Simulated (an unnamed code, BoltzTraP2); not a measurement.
# NaAgBr2 (invented, CuAu-ordered zincblende type): band edges, effective masses and transport

Aim: where do the bands of NaAgBr2 (invented, CuAu-ordered zincblende type) have their extrema, how heavy are electrons and holes, and what Seebeck coefficient follows?

Main program and level: unnamed code; DFT PBEsol, scalar-relativistic, plane waves, PAW.

## Step 1: Set-up

Symmetry: P-4m2, No. 115, tetragonal system. The conventional cell has a = 4.483 Å, b = 4.483 Å, c = 6.339 Å, α = 90.00°, β = 90.00°, γ = 90.00°. Nearest to Na lie 4 Br at 2.75 Å. Nearest to Ag lie 4 Br at 2.75 Å. Nearest to Br lie 2 Na at 2.75 Å and 2 Ag at 2.75 Å. Farther neighbours and most contacts between anions are not listed.

Coordinates:

```cif
data_structure
_symmetry_space_group_name_H-M 'P-4m2'
_symmetry_Int_Tables_number 115
_cell_length_a 4.4826
_cell_length_b 4.4826
_cell_length_c 6.3393
_cell_angle_alpha 90.000
_cell_angle_beta 90.000
_cell_angle_gamma 90.000
_cell_volume 127.38
loop_
_atom_site_label
_atom_site_type_symbol
_atom_site_symmetry_multiplicity
_atom_site_Wyckoff_symbol
_atom_site_fract_x
_atom_site_fract_y
_atom_site_fract_z
_atom_site_occupancy
Na1 Na 1 a 0.00000 0.00000 0.00000 1
Ag1 Ag 1 c 0.50000 0.50000 0.50000 1
Br1 Br 2 g 0.00000 0.50000 0.25000 1
```

## Step 2: A first look on a coarse mesh

A coarse mesh with broad smearing shows cheaply whether there is a gap and how far the cell is from rest. The later settings follow from it.

The input, input.yaml:

```yaml
crystal:
  lattice:
    - [4.48257, 0.0, 0.0]
    - [0.0, 4.48257, 0.0]
    - [0.0, 0.0, 6.33931]
  atoms:
    - { symbol: Na, position: [0.0, 0.0, 0.0] }
    - { symbol: Ag, position: [0.5, 0.5, 0.5] }
    - { symbol: Br, position: [0.0, 0.5, 0.25] }
    - { symbol: Br, position: [0.5, 0.0, 0.75] }
kpoints:
  mp_grid: { grid: [4, 4, 4] }
hamiltonian:
  xc: pbesol
scf:
  occupations: { method: gaussian, width: 0.1 }
output:
  forces: true
  stress: true
  eigenvalues: true
```

Started as:

```
$ dft run input.yaml --threads 2 --pin off --max-ram 5120MiB --backend cpu --events-out ev --progress --plain --runs-dir out
```

Numbers of over 12 decimals in the logs are rounded to 6 here.

The log of the run:

```text
Engine: dft, x86_64-unknown-linux-gnu
Pseudopotentials: kind: paw
Pseudopotential: Na, paw, valence charge 9, recommended cutoff 420 eV (normal), Na.paw
Pseudopotential: Ag, paw, valence charge 19, recommended cutoff 420 eV (normal), Ag.paw
Pseudopotential: Br, paw, valence charge 7, recommended cutoff 420 eV (normal), Br.paw
Functional definition: PBEsol
  exchange = pbesol_x
  correlation = pbesol_c
Crystal: 4 atoms, lattice volume = 127.379 Å³
Basis set: ecut = 420 eV, 2477 PW (Γ), exchange–correlation on 60×60×90 points (8 copies of the dense FFT grid, shifted against one another)
Bands: 26, of which v1, the nominal top of the filled ones, is band 21 counted from 1 (20 counted from 0)
Symmetry: 8 space group operations
Space group: P-4m2 (ITA 115), of the structure as read, at distance tolerance 5.0e-5 Å
k-points: 18 of 64 (time reversal used)
Non-local potential: Na, projectors of the file, l = 0: 3, l = 1: 2, l = 2: 1
Non-local potential: Ag, projectors of the file, l = 0: 3, l = 1: 2, l = 2: 2, l = 3: 1
Non-local potential: Br, projectors of the file, l = 0: 2, l = 1: 2, l = 2: 2
PAW form: soft (Blöchl's): semilocal exchange-correlation on the pseudo side does not see the compensation charge
PAW frozen core: Na, regenerated for the run's functional, and the local potential with it (the file was generated under x = pbe(κ = 0.804, μ = 0.219515), c = pbe(β = 0.066725))
PAW frozen core: Ag, regenerated for the run's functional, and the local potential with it (the file was generated under x = pbe(κ = 0.804, μ = 0.219515), c = pbe(β = 0.066725))
PAW frozen core: Br, regenerated for the run's functional, and the local potential with it (the file was generated under x = pbe(κ = 0.804, μ = 0.219515), c = pbe(β = 0.066725))
PAW one-centre angular grid: Na, 110 points (default); XC on 64 Gauss nodes
PAW one-centre angular grid: Ag, 590 points (default); XC on 64 Gauss nodes
PAW one-centre angular grid: Br, 110 points (default); XC on 64 Gauss nodes
Initial density: superposition of atomic densities (neutral atoms: chi_scale 0, normalization atom), corrected by the library's trained network
Initial wavefunctions: pseudopotential atomic-orbital guess
Functional: x = pbesol(κ = 0.804, μ = 0.123457), c = pbesol(β = 0.046)
SCF iter   1: F=—  HF=-14474.447063 eV  |F-HF|=—  |Δ(HF+E_count)|=         —  Δρ=3.43e-3  dr2=1.42e-2  ethr=1.77e-3  ⟨swp⟩=5.8  Hψ=2014  notcnv=0
preconditioner: auto → Resta (q_TF=auto, 2.268 Å⁻¹)  ε∞=3.9  [insulator: Δε(μ)=2.126 eV  Ē_g=9.863 eV  σ=0.100 eV  W_gap=1.00  n_scr=28 (ndim 8)  ℏωp=16.8 eV  f_vac=0.212  D(μ)=0.00/eV (n_scr^D=0)  ε∞_Penn≈3.9]
SCF iter   2: F=—  HF=-14474.445194 eV  |F-HF|=—  |Δ(HF+E_count)|=   1.87e-3  Δρ=1.07e-3  dr2=1.88e-3  ethr=3.37e-5  ⟨swp⟩=3.1  Hψ=1117  notcnv=0
SCF iter   3: F=—  HF=-14474.445164 eV  |F-HF|=—  |Δ(HF+E_count)|=   3.00e-5  Δρ=4.90e-4  dr2=4.08e-4  ethr=4.48e-6  ⟨swp⟩=2.3  Hψ=667  notcnv=0
automatic band count: iteration 3 solves 25 bands in place of 26: the levels show a gap, and the empty bands left out lie too high to hold charge; the band table lists the bands solved (type scf.n_extra_bands for more)
SCF iter   4: F=—  HF=-14474.445354 eV  |F-HF|=—  |Δ(HF+E_count)|=   1.90e-4  Δρ=1.31e-4  dr2=3.52e-5  ethr=9.71e-7  ⟨swp⟩=2.0  Hψ=638  notcnv=0
SCF iter   5: F=—  HF=-14474.445416 eV  |F-HF|=—  |Δ(HF+E_count)|=   6.14e-5  Δρ=5.16e-5  dr2=4.83e-6  ethr=8.38e-8  ⟨swp⟩=2.0  Hψ=730  notcnv=0
SCF iter   6: F=—  HF=-14474.445428 eV  |F-HF|=—  |Δ(HF+E_count)|=   1.23e-5  Δρ=1.55e-5  dr2=4.26e-7  ethr=1.15e-8  ⟨swp⟩=2.0  Hψ=756  notcnv=0
SCF iter   7: F=-14474.445429 eV  HF=-14474.445429 eV  |F-HF|=5.02e-8  |Δ(HF+E_count)|=   1.32e-6  Δρ=2.91e-6  dr2=1.64e-8  ethr=2.38e-10  ⟨swp⟩=7.4  Hψ=2114  notcnv=0
SCF 1 converged in 7 iterations: F = -14474.445429 eV  dr2 = 1.64e-8
  greatest PAW one-centre occupation: 1.001 electrons in one spin orbital (limit 2), on the Ag atom at site 1 (counted from 0), in its partial waves of l = 0
SCF converged after 7 iterations
Free energy (F): -14474.445429 eV
Harris-Foulkes:  -14474.445429 eV  (|F-HF|=5.02e-8)
Internal energy: -14474.445429 eV  (E = F + TS)
E sigma→0 (E₀):  -14474.445429 eV
Fermi energy:    3.418808 eV
--- Per-component energies (eV) ---
  E_band       = -724.008744
  E_kinetic    = 915.945665
  E_local      = -5898.861369  (includes V_loc(G=0)·N_el)
  E_nonlocal   = 342.959567
  E_hartree    = 2441.618331
  E_xc         = -743.224569
  E_vxc        = -489.063183  (∫ρ·V_xc dr)
  E_paw        = -8496.834011  (= ΣΔE_a)
  E_vpaw       = -478.228213  (= ΣTr[D̂ρ^β])
  E_aug_tail   = 0.000288  (compensation charges beyond the density's cutoff)
  E_ewald      = -3036.611305
  E_core_change = 0.561973  (= ΣΔE_core)
  E_smearing   = -0.000000  (= −TS)
  E_closure    = -0.000000  (closes the sum)
  Σ components = -14474.445429   (vs F -14474.445429, Δ=0.00e0)
--- Forces (eV/Å), atoms counted from 1 ---
  atom   1  Na    -0.00000000     0.00000000     0.00000000
  atom   2  Ag    -0.00000000     0.00000000     0.00000000
  atom   3  Br     0.00000000     0.00000000     0.51236688
  atom   4  Br     0.00000000     0.00000000    -0.51236688
  max |Σ_I F_I| component: 1.11e-16 eV/Å
--- Stress (GPa, compression-positive) ---
       -0.460322       0.000000      -0.000000
        0.000000      -0.460322       0.000000
       -0.000000       0.000000      -0.685497
  P = ⅓ Tr σ = -0.5354 GPa (-5.354 kbar)
--- Band table (eV; the first three rows and the last of 18) ---
  k-point 0: bands = [... 17 lower, 0.8275, 2.2000, 2.3336, 2.3336, 4.5008, 7.1724, 8.5950, 10.4892]
  k-point 1: bands = [... 17 lower, 0.8426, 1.9838, 2.2828, 2.2828, 5.0856, 7.1414, 8.7224, 10.1227]
  k-point 2: bands = [... 17 lower, 0.8575, 1.8151, 2.2289, 2.2289, 5.9170, 6.7580, 9.0332, 9.5864]
  k-point 17: bands = [... 17 lower, 1.0707, 1.0707, 1.1994, 1.4187, 7.8560, 8.4019, 8.4019, 10.2725]
```

The job ended after 1.7 s (2 threads of Intel Xeon 6975P-C (Granite Rapids), shared host; peak memory 0.41 GiB).

Reading the cycles: dr2 is the Hartree energy of the density residual (eV), the measure of convergence; HF is the Harris–Foulkes estimate of the energy, which meets the free energy F at convergence.

A gap read on the k-mesh alone can miss the band edges.

This step gave:

| Item | Value |
| --- | --- |
| free energy | -14474.4454 eV |
| pressure | -0.5354 GPa |
| energy per atom | -3618.6114 eV |
| volume per atom | 31.84 Å³ |
| VBM k | 0, 0, 0 |
| CBM k | 0, 0, 0 |
| gap on the ground-state mesh | 2.167 eV |
| direct gap on the ground-state mesh | 2.167 eV |

Force by atom:

```
atom  x (eV/Å)  y (eV/Å)  z (eV/Å)   size
 Na1     0.000     0.000     0.000  0.000
 Ag2     0.000     0.000     0.000  0.000
 Br3     0.000     0.000     0.512  0.512
 Br4     0.000     0.000    -0.512  0.512
```

The cell starts near rest (-0.5 GPa), and the mesh shows a gap of 2.17 eV.

## Step 3: Relaxation

Band edges move by tens of meV for each per cent of volume, so cell and ions are relaxed before anything is read from the bands.

input.yaml, the sections that differ from step 2:

```yaml
kpoints:
  mp_grid: { grid: [6, 6, 4] }
scf:
  occupations: { method: gaussian, width: 0.02 }
output:
  forces: true
  stress: true
  eigenvalues: true
  write_density: true
  write_potential: true
  elf: true
  volumetric_format: npy
relax:
  adjacent_minimum: "off"
  f_tol: 0.005
  max_steps: 80
  cell: { stress_tol: 0.05 }
# crystal, hamiltonian: as in step 2
```

The log of the run:

```text
[...]
Crystal: 4 atoms, lattice volume = 127.379 Å³
Basis set: ecut = 420 eV, 2477 PW (Γ), exchange–correlation on 60×60×90 points (8 copies of the dense FFT grid, shifted against one another)
Bands: 26, of which v1, the nominal top of the filled ones, is band 21 counted from 1 (20 counted from 0)
Symmetry: 8 space group operations
[...]
k-points: 30 of 144 (time reversal used)
[...]
SCF iter   1: F=—  HF=-14474.450128 eV  |F-HF|=—  |Δ(HF+E_count)|=         —  Δρ=3.45e-3  dr2=1.44e-2  ethr=1.77e-3  ⟨swp⟩=6.0  Hψ=3516  notcnv=0
[...]
SCF iter   7: F=-14474.448544 eV  HF=-14474.448544 eV  |F-HF|=5.22e-8  |Δ(HF+E_count)|=   1.38e-6  Δρ=2.96e-6  dr2=1.71e-8  ethr=2.38e-10  ⟨swp⟩=13.7  Hψ=6196  notcnv=0
SCF 1 converged in 7 iterations: F = -14474.448544 eV  dr2 = 1.71e-8
[...]
relax step   1: F+E_penalty+E_count = -14474.44854415 eV  Δ(F+E_penalty+E_count) = +0.000e0 eV  max|allowed force component| = 5.156e-1 eV/Å  Δτ_max = 0.0000 Å  P = -0.550 GPa  Ω = 127.379 Å³  (7 SCF iters, dr2 threshold 1.00e-7 eV, accepted)
Crystal: 4 atoms, lattice volume = 124.704 Å³
Basis set: ecut = 420 eV, 2461 PW (Γ), exchange–correlation on 60×60×90 points (8 copies of the dense FFT grid, shifted against one another)
[...]
iter 1 solved again at ethr=5.77e-5 eV; its pass at ethr=3.10e-3 eV (dr2=2.42e-2 eV) is discarded
[...]
SCF iter   6: F=-14474.508868 eV  HF=-14474.508868 eV  |F-HF|=1.73e-7  |Δ(HF+E_count)|=   3.38e-6  Δρ=1.16e-5  dr2=1.25e-7  ethr=9.52e-10  ⟨swp⟩=12.1  Hψ=6521  notcnv=0
SCF 2 converged in 6 iterations: F = -14474.508868 eV  dr2 = 1.25e-7
relax step   2: F+E_penalty+E_count = -14474.50886832 eV  Δ(F+E_penalty+E_count) = -6.032e-2 eV  max|allowed force component| = 1.955e-1 eV/Å  Δτ_max = 0.1706 Å  P = +0.583 GPa  Ω = 124.704 Å³  energy of the carried Pulay correction = +2.602e-4 eV  (6 SCF iters, dr2 threshold 4.00e-7 eV, accepted)
Crystal: 4 atoms, lattice volume = 126.473 Å³
[...]
SCF iter   6: F=-14474.519591 eV  HF=-14474.519591 eV  |F-HF|=4.66e-8  |Δ(HF+E_count)|=   5.83e-7  Δρ=6.08e-6  dr2=3.83e-8  ethr=9.52e-10  ⟨swp⟩=11.3  Hψ=6079  notcnv=0
SCF 3 converged in 6 iterations: F = -14474.519591 eV  dr2 = 3.83e-8
relax step   3: F+E_penalty+E_count = -14474.51959116 eV  Δ(F+E_penalty+E_count) = -1.072e-2 eV  max|allowed force component| = 1.984e-2 eV/Å  Δτ_max = 0.0438 Å  P = -0.018 GPa  Ω = 126.473 Å³  energy of the carried Pulay correction = +8.752e-5 eV  (6 SCF iters, dr2 threshold 4.00e-7 eV, accepted)
[...]
relax step   4: F+E_penalty+E_count = -14474.51985891 eV  Δ(F+E_penalty+E_count) = -2.678e-4 eV  max|allowed force component| = 3.692e-3 eV/Å  Δτ_max = 0.0043 Å  P = +0.002 GPa  Ω = 126.455 Å³  energy of the carried Pulay correction = +8.918e-5 eV  (5 SCF iters, dr2 threshold 2.46e-8 eV, accepted)
[...]
relax step   5: F+E_penalty+E_count = -14474.52027866 eV  Δ(F+E_penalty+E_count) = -4.198e-4 eV  max|allowed force component| = 1.436e-2 eV/Å  Δτ_max = 0.0060 Å  P = +0.010 GPa  Ω = 126.493 Å³  energy of the carried Pulay correction = +8.550e-5 eV  (6 SCF iters, dr2 threshold 1.20e-8 eV, accepted)
[...]
relax step   6: F+E_penalty+E_count = -14474.52063349 eV  Δ(F+E_penalty+E_count) = -3.548e-4 eV  max|allowed force component| = 4.200e-3 eV/Å  Δτ_max = 0.0016 Å  P = -0.002 GPa  Ω = 126.449 Å³  energy of the carried Pulay correction = +8.977e-5 eV  (5 SCF iters, dr2 threshold 1.29e-8 eV, accepted)
[...]
relax step   7: F+E_penalty+E_count = -14474.52092545 eV  Δ(F+E_penalty+E_count) = -2.920e-4 eV  max|allowed force component| = 6.580e-4 eV/Å  Δτ_max = 0.0009 Å  P = -0.008 GPa  Ω = 126.322 Å³  energy of the carried Pulay correction = +1.022e-4 eV  (8 SCF iters, accepted)
Basis set: ecut = 420 eV, 2453 PW (Γ), exchange–correlation on 64×64×90 points (8 copies of the dense FFT grid, shifted against one another)
[...]
SCF iter   7: F=-14474.520785 eV  HF=-14474.520785 eV  |F-HF|=1.82e-12  |Δ(HF+E_count)|=  2.26e-10  Δρ=3.50e-8  dr2=2.82e-12  ethr=1.00e-12  ⟨swp⟩=6.5  Hψ=3612  notcnv=0
SCF 8 converged in 7 iterations: F = -14474.520785 eV  dr2 = 2.82e-12
relax step   8: F+E_penalty+E_count = -14474.52078494 eV  Δ(F+E_penalty+E_count) = +1.405e-4 eV  max|allowed force component| = 6.737e-4 eV/Å  Δτ_max = 0.0000 Å  P = -0.008 GPa  Ω = 126.322 Å³  stress off target by 8.89e-3 GPa  SCF on the basis re-selected at this cell (its energy is not comparable with the rows above)  (7 SCF iters)
basis re-selected at this cell: Δ(F+E_penalty+E_count) = +1.405e-4 eV, ΔP = +0.000 GPa vs the last step (what re-selecting the basis moved, of the pressure what is left beyond the Pulay correction that the steps carried, after the strain that the cell walked since its last selection, with what the two solves' SCF thresholds leave and, on support functions, any second-order correction that the steps lacked; it is no measure of the basis error at this ecutwfc). The dense FFT grid was sized anew with the basis: this SCF ran on 32×32×45 points, the steps before it on 30×30×45, so part of this shift can come from that change (see relax.cell in the input reference). [rest of the remark cut]
SCF converged after 7 iterations
Free energy (F): -14474.520785 eV
[...]
Internal energy: -14474.520785 eV  (E = F + TS)
E sigma→0 (E₀):  -14474.520785 eV
Fermi energy:    3.629788 eV
[...]
--- Forces (eV/Å), atoms counted from 1 ---
  atom   1  Na     0.00000000     0.00000000    -0.00000000
  atom   2  Ag     0.00000000     0.00000000    -0.00000000
  atom   3  Br    -0.00000000    -0.00000000     0.00067372
  atom   4  Br    -0.00000000    -0.00000000    -0.00067372
  max |Σ_I F_I| component: 2.78e-17 eV/Å
--- Stress (GPa, compression-positive) ---
       -0.007934      -0.000000      -0.000000
       -0.000000      -0.007934       0.000000
       -0.000000       0.000000      -0.008886
  P = ⅓ Tr σ = -0.0083 GPa (-0.083 kbar)
--- Band table (eV; the first three rows and the last of 30) ---
  k-point 0: bands = [... 17 lower, 1.0975, 2.5625, 2.5650, 2.5650, 4.6944, 7.1844, 8.4098, 10.7173, ... 1 higher]
  k-point 1: bands = [... 17 lower, 1.1083, 2.3275, 2.5235, 2.5235, 5.3238, 7.2395, 8.5688, 10.3130, ... 1 higher]
  k-point 2: bands = [... 17 lower, 1.1176, 2.1539, 2.4804, 2.4804, 6.2095, 6.9299, 8.9668, 9.6219, ... 1 higher]
  k-point 29: bands = [... 17 lower, 0.9616, 0.9616, 1.5502, 1.6346, 8.6018, 8.6494, 8.6494, 10.1569, ... 1 higher]
--- Relaxed structure (7 steps of the walk, 7 accepted, 1 SCFs on fresh bases) ---
  F+E_penalty+E_count = -14474.52078494 eV   max|allowed force component| = 6.737e-4 eV/Å   (the final SCF, on the basis selected at the relaxed cell)
  cell:  # Å, volume = 126.3215 Å³
    - [4.545577, 0.0, 0]
    - [0, 4.545577, 0.0]
    - [0, 0.0, 6.113632]
  atoms:
    - { symbol: Na, position: [0, 0.0, -1.094581887288558e-18] }
    - { symbol: Ag, position: [0.5, 0.5, 0.5] }
    - { symbol: Br, position: [0, 0.5, 0.271524] }
    - { symbol: Br, position: [0.5, 0.0, 0.728476] }
```

Wall time 25 s (2 threads); peak memory 0.48 GiB.

Step by step:

```
step  energy less that of the first step (eV)  largest force component (eV/Å)  pressure (GPa)  volume (Å³)
   1                                   0.0000                          0.5156           -0.55       127.38
   2                                  -0.0603                          0.1955            0.58       124.70
   3                                  -0.0710                          0.0198           -0.02       126.47
   4                                  -0.0713                          0.0037            0.00       126.46
   5                                  -0.0717                          0.0144            0.01       126.49
   6                                  -0.0721                          0.0042            0.00       126.45
   7                                  -0.0724                          0.0007           -0.01       126.32
  8*                                  -0.0722                          0.0007           -0.01       126.32
```

Relaxation steps marked * repeat the geometry before them on a plane-wave basis chosen anew for their cell, so energy and pressure can jump there.

The run keeps the 8 symmetry operations that it works with, so distortions that break them were not tested.

```
conventional cell, symmetrised  before  after  change
                         a (Å)   4.483  4.546  +1.4 %
                         b (Å)   4.483  4.546  +1.4 %
                         c (Å)   6.339  6.114  -3.6 %
              volume (Å³/atom)   31.84  31.58  -0.8 %
```

The atoms that moved most (Å, as changes of fractional coordinates times the final cell):

```csv
atom,dx,dy,dz,length
Br4,0.000,0.000,-0.132,0.132
Br3,0.000,0.000,0.132,0.132
```

This step gave:

- free energy: -14474.5208 eV
- pressure: -0.008251 GPa
- energy per atom: -3618.6302 eV
- volume per atom: 31.58 Å³
- gap on the ground-state mesh: 2.129 eV
- direct gap on the ground-state mesh: 2.129 eV

Electrostatic potential energy in the ac plane at fractional y = 0.000, with atoms of Na and Br within 0.2 Å of it. With pseudopotentials it is smooth inside the atoms' cores, unlike the true potential.

Values in eV, 18 rows by 14 columns, each cell a mean:
```
-62 -38  -7   3   5   6   6   6   6   6   5   0 -17 -51
-21 -10   0   4   5   3   0  -1   1   4   5   3  -3 -15
  0   2   4   4   2  -9 -29 -34 -21  -3   3   4   3   1
  5   5   6   4  -5 -38 -65 -68 -58 -23   1   5   6   5
  7   7   7   4 -11 -52 -70 -71 -67 -35  -2   6   7   7
  8   8   7   5  -6 -42 -67 -69 -61 -26   0   6   8   8
  8   8   8   6   2 -15 -40 -46 -31  -7   4   7   8   8
  9   9   8   8   6   3  -2  -4   0   4   7   8   9   9
  9   9   9   8   8   7   6   6   6   7   8   8   9   9
  9   9   9   9   8   8   8   8   8   8   8   9   9   9
  8   8   8   8   8   8   8   8   8   8   8   8   8   8
  8   8   8   8   8   8   8   8   8   8   8   8   8   8
  7   7   8   8   8   8   8   8   8   8   8   8   7   7
  6   6   7   7   7   8   8   8   8   8   7   7   6   6
  3   4   5   6   7   7   8   8   8   7   7   5   4   3
 -9  -4   2   4   6   7   7   8   7   7   6   3   0  -6
-46 -26  -4   3   5   7   7   8   7   6   5   1 -11 -36
-70 -49 -11   2   5   7   7   7   7   6   4  -1 -24 -62
```
Columns run along a (4.5 Å; values clipped at the 3rd and 97th percentile), rows up along c (6.1 Å). Atoms in or near the plane, at fractional coordinates: Na at (0.00, 0.00), Br at (0.50, 0.73).

Valence density in the ac plane at fractional y = 0.000, with atoms of Na and Br within 0.2 Å of it. It is the smooth field of the valence electrons, not physical close to the nuclei.

Ten steps, logarithmic in the rise over the least value, from '_' (0 e/Å³) to '@' (18 e/Å³), each cell a mean:
```
@@##--____..........__..++%%
++==......::::::::::....::++
....__..::--====----::..__..
______..--==----====::..____
______::--==::..--==--..____
______..--==----==--::..____
______..::--======--::______
________..::----::::..______
__________........__________
____________________________
____________________________
____________________________
____________________________
____________________________
____________________________
--::____________________..--
%%**::________________..==##
@@%%==________________..**@@
```
Columns run along a (4.5 Å), rows up along c (6.1 Å). Atoms in or near the plane, at fractional coordinates: Na at (0.00, 0.00), Br at (0.50, 0.73).

ELF in the ac plane at fractional y = 0.000, with atoms of Na and Br within 0.2 Å of it. It is the smooth field of the valence electrons, not physical close to the nuclei.

Ten even steps from '0' (0.00) to '9' (0.89), each cell a mean:
```
46403788851155
64117999985025
10069998998301
00489932699720
01699700299840
01589821499740
01479987998620
00157899986310
00014567653100
00001233210000
00000000000000
00000000000000
00000000000000
00000000000000
00000000000000
43100000000024
66400011100156
25500355420264
```
Columns run along a (4.5 Å), rows up along c (6.1 Å). Atoms in or near the plane, at fractional coordinates: Na at (0.00, 0.00), Br at (0.50, 0.73).

(Continued in part 2 of 3.)

[Launcher and loader lines and one remark on files are left out of these logs.]

[Logs are printed without paths, hosts, clocks, repeated set-up lines and the standing remarks that a program may print on its own settings, such as how far it seeks lower states.]

[Hosts, paths, dates, database ids (printed as entryN), source tags and the programs' standing remarks are cut or masked in the printed files.]
